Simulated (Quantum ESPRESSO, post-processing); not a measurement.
# 1T-TaSe2, 1 layer: cutoff convergence, part 4 of 4

Wanted: the cheapest sound input for 1T-TaSe2, 1 layer, from a series that sets result against time.

Quantum ESPRESSO 7.5; plane-wave DFT, PBE, SG15 norm-conserving pseudopotentials.

So far. Step 6 (Self-consistent run: ecutwfc 42 Ry, ecutrho 168 Ry): Counted from each run's own zero (the Fermi level), the vacuum level differs from the first run's by +2 meV. Step 7 (SCF with pw.x: ecutwfc 33 Ry, ecutrho 132 Ry): Counted from each run's own zero (the Fermi level), the vacuum level differs from the first run's by +52 meV.

### Step 8. Ground state: ecutwfc 27 Ry, ecutrho 108 Ry

The input, c6.in:

```
&control
  prefix = 'c6'
  outdir = './out'
  pseudo_dir = './pseudo'
  calculation = 'scf'
  tprnfor = .true.
/
&system
  ibrav = 0
  nat = 3
  ntyp = 2
  ecutwfc = 27
  ecutrho = 108
  occupations = 'smearing'
  smearing = 'fd'
  degauss = 0.004
  assume_isolated = 'esm'
  esm_bc = 'bc1'
  nspin = 2
  starting_magnetization(2) = 0.17
/
&electrons
  conv_thr = 1e-07
  mixing_beta = 0.4
  electron_maxstep = 120
  mixing_mode = 'local-TF'
/
ATOMIC_SPECIES
  Se  78.9710  Se_ONCV_PBE-1.2.upf
  Ta  180.9479  Ta_ONCV_PBE-1.2.upf
CELL_PARAMETERS angstrom
  3.47000000000000 0.00000000000000 0.00000000000000
  -1.73500000000000 3.00510815113200 0.00000000000000
  0.00000000000000 0.00000000000000 20.76768717738969
ATOMIC_POSITIONS crystal
  Se  0.666666666667 0.333333333333 -0.090710321886
  Ta  0.000000000000 0.000000000000 0.000000000000
  Se  0.333333333333 0.666666666667 0.090710321886
K_POINTS automatic
  12 12 1 0 0 0
```

On the command line:

```console
$ OMP_NUM_THREADS=1 mpirun -n 4 pw.x -nk 4 -in c6.in > c6.out
```

What it wrote:

```text
[banner, memory and clock lines left out]
Program PWSCF v.7.5 starts
[...]
Message from routine setup:
[...]
number of electrons       =        39.00
     number of Kohn-Sham states=           24
     kinetic-energy cutoff     =      27.0000  Ry
     charge density cutoff     =     108.0000  Ry
[...]
number of k points=    19  Fermi-Dirac smearing, width (Ry)=  0.0040
[...]
Dense  grid:    27645 G-vectors     FFT dimensions: (  24,  24, 135)
[...]
negative rho (up, down):  1.267E-02 8.865E-03
     Starting wfcs are random
[...]
negative rho (up, down):  7.271E-03 5.718E-03
[...]
estimated scf accuracy    <       1.72865684 Ry
     total magnetization       =     0.61 Bohr mag/cell
     absolute magnetization    =     0.79 Bohr mag/cell
[...]
negative rho (up, down):  2.648E-03 4.010E-03
[...]
estimated scf accuracy    <       0.89417494 Ry
     total magnetization       =     0.50 Bohr mag/cell
     absolute magnetization    =     0.72 Bohr mag/cell
[...]
negative rho (up, down):  1.425E-03 2.649E-03
[...]
estimated scf accuracy    <       0.48973308 Ry
     total magnetization       =    -0.04 Bohr mag/cell
     absolute magnetization    =     0.18 Bohr mag/cell
[...]
negative rho (up, down):  2.678E-04 8.383E-04
[...]
estimated scf accuracy    <       0.21801236 Ry
     total magnetization       =     0.01 Bohr mag/cell
     absolute magnetization    =     0.15 Bohr mag/cell
[...]
negative rho (up, down):  6.489E-05 5.285E-05
[...]
estimated scf accuracy    <       0.02104877 Ry
     total magnetization       =     0.08 Bohr mag/cell
     absolute magnetization    =     0.16 Bohr mag/cell
[...]
negative rho (up, down):  2.312E-05 1.992E-05
[...]
estimated scf accuracy    <       0.02421465 Ry
     total magnetization       =     0.02 Bohr mag/cell
     absolute magnetization    =     0.05 Bohr mag/cell
[...]
negative rho (up, down):  4.534E-06 2.068E-06
[...]
estimated scf accuracy    <       0.01383538 Ry
     total magnetization       =     0.02 Bohr mag/cell
     absolute magnetization    =     0.04 Bohr mag/cell
[...]
estimated scf accuracy    <       0.00855297 Ry
     total magnetization       =     0.01 Bohr mag/cell
     absolute magnetization    =     0.03 Bohr mag/cell
[...]
estimated scf accuracy    <       0.00024952 Ry
     total magnetization       =    -0.00 Bohr mag/cell
     absolute magnetization    =     0.01 Bohr mag/cell
[...]
estimated scf accuracy    <       0.00016452 Ry
     total magnetization       =     0.01 Bohr mag/cell
     absolute magnetization    =     0.02 Bohr mag/cell
[...]
estimated scf accuracy    <       0.00010378 Ry
     total magnetization       =     0.01 Bohr mag/cell
     absolute magnetization    =     0.02 Bohr mag/cell
[...]
estimated scf accuracy    <       0.00112238 Ry
     total magnetization       =     0.01 Bohr mag/cell
     absolute magnetization    =     0.02 Bohr mag/cell
[...]
estimated scf accuracy    <       0.00088208 Ry
     total magnetization       =     0.01 Bohr mag/cell
     absolute magnetization    =     0.01 Bohr mag/cell
[...]
estimated scf accuracy    <       0.00060494 Ry
     total magnetization       =     0.01 Bohr mag/cell
     absolute magnetization    =     0.01 Bohr mag/cell
[...]
estimated scf accuracy    <       0.00039208 Ry
     total magnetization       =     0.00 Bohr mag/cell
     absolute magnetization    =     0.01 Bohr mag/cell
[...]
estimated scf accuracy    <       0.00001722 Ry
     total magnetization       =    -0.00 Bohr mag/cell
     absolute magnetization    =     0.00 Bohr mag/cell
[...]
estimated scf accuracy    <       0.00003241 Ry
     total magnetization       =    -0.00 Bohr mag/cell
     absolute magnetization    =     0.00 Bohr mag/cell
[...]
estimated scf accuracy    <       0.00000470 Ry
     total magnetization       =     0.00 Bohr mag/cell
     absolute magnetization    =     0.00 Bohr mag/cell
[...]
estimated scf accuracy    <       0.00001109 Ry
     total magnetization       =     0.00 Bohr mag/cell
     absolute magnetization    =     0.00 Bohr mag/cell
[...]
estimated scf accuracy    <       0.00000552 Ry
     total magnetization       =     0.00 Bohr mag/cell
     absolute magnetization    =     0.00 Bohr mag/cell
[...]
the Fermi energy is    -5.1512 ev
!    total energy              =    -531.44912645 Ry
     estimated scf accuracy    <       0.00000005 Ry
     smearing contrib. (-TS)   =      -0.00170815 Ry
     internal energy E=F+TS    =    -531.44741831 Ry
[...]
one-electron contribution =    1030.85733950 Ry
     hartree contribution      =    -518.26448879 Ry
     xc contribution           =     -48.15360210 Ry
     ewald contribution        =    -995.88666692 Ry
     total magnetization       =     0.00 Bohr mag/cell
     absolute magnetization    =     0.00 Bohr mag/cell
     convergence has been achieved in  21 iterations
[...]
Total force =     0.148336     Total SCF correction =     0.000164
[...]
```

It took 54 s on 4 MPI ranks of Arm Neoverse V1, shared host; peak memory 0.33 GiB.

Numbers from this step:

* free energy: -7230.7337 eV
* energy at zero smearing: -7230.7221 eV
* Fermi energy: -5.151 eV
* site moments: -1.00e-4, 5.00e-4, -1.00e-4 μB
* vacuum line at the lower end of the cell, over the Fermi level: 5.151 eV
* vacuum line at the upper end of the cell, over the Fermi level: 5.151 eV

The program's own clock; routines nest. Time by routine:

```csv
routine,wall time (s),calls
PWSCF,53.61,1
electrons,52.78,1
c_bands,44.39,21
cegterg,39.79,220
h_psi,32.67,1564
fftw,28.83,47410
vloc_psi,28.02,1564
sum_band,3.77,21
mix_rho,3.16,21
calbec,2.34,1604
add_vuspsi,2.31,1564
h_psi:calbec,2.25,1564
ffts,2.12,1820
v_of_rho,1.36,22
```

Counted from each run's own zero (the Fermi level), the vacuum level differs from the first run's by +292 meV.

### Step 9. The series side by side

All levels:

```csv
level,vacuum level over the Fermi level (eV),its change from the first (meV),energy from the first (meV an atom),SCF iterations,wall time (s),peak memory (GiB),CPU time (s)
"ecutwfc 90 Ry, ecutrho 360 Ry",4.859,0,0,25,443.7,1.31,1774
"ecutwfc 75 Ry, ecutrho 300 Ry",4.862,2.7,0.01982,22,308.5,1.08,1234
"ecutwfc 60 Ry, ecutrho 240 Ry",4.863,3.402,0.0437,22,216.4,0.73,865.3
"ecutwfc 51 Ry, ecutrho 204 Ry",4.862,2.998,0.1866,31,169.6,0.59,678
"ecutwfc 42 Ry, ecutrho 168 Ry",4.861,2.172,42.14,19,109.1,0.48,435.9
"ecutwfc 33 Ry, ecutrho 132 Ry",4.911,52.02,2295,19,62.5,0.39,249.6
"ecutwfc 27 Ry, ecutrho 108 Ry",5.151,291.6,14355,21,54.14,0.33,216.3
```

### Step 10. Summary of results

| Quantity | Value |
| --- | --- |
| vacuum level over the Fermi level, ecutwfc 90 Ry, ecutrho 360 Ry | 4.859 eV |
| cheapest step of the main series that, with all steps before it, keeps the vacuum level within 20 meV of the first | ecutwfc 42 Ry, ecutrho 168 Ry: +2 meV, 7.3 min of CPU time against 30 min |
| setting with the largest shift of the level | ecutwfc 27 Ry, ecutrho 108 Ry: +292 meV |

In words: The cheapest step of the main series that, with all steps before it, keeps the vacuum level within 20 meV of the first is ecutwfc 42 Ry, ecutrho 168 Ry: +2 meV, 7.3 min of CPU time against 30 min. Over the series the energy moves by up to 14355 meV an atom and the vacuum level by up to 292 meV. The times come from a shared host and are rough. Peak memory is sampled during the run and can miss the peak. The geometry is as built, not relaxed.

[Logs are printed without paths, hosts, clocks, repeated set-up lines and the standing remarks that a program may print on its own settings, such as how far it seeks lower states.]

[Hosts, paths, dates, database ids (printed as entryN), source tags and the programs' standing remarks are cut or masked in the printed files.]

[Maps of the electrostatic potential energy from the unnamed code leave out the sawtooth potential of an applied field or a dipole correction, so their vacuum need not be flat; planar profiles and work functions include it.]
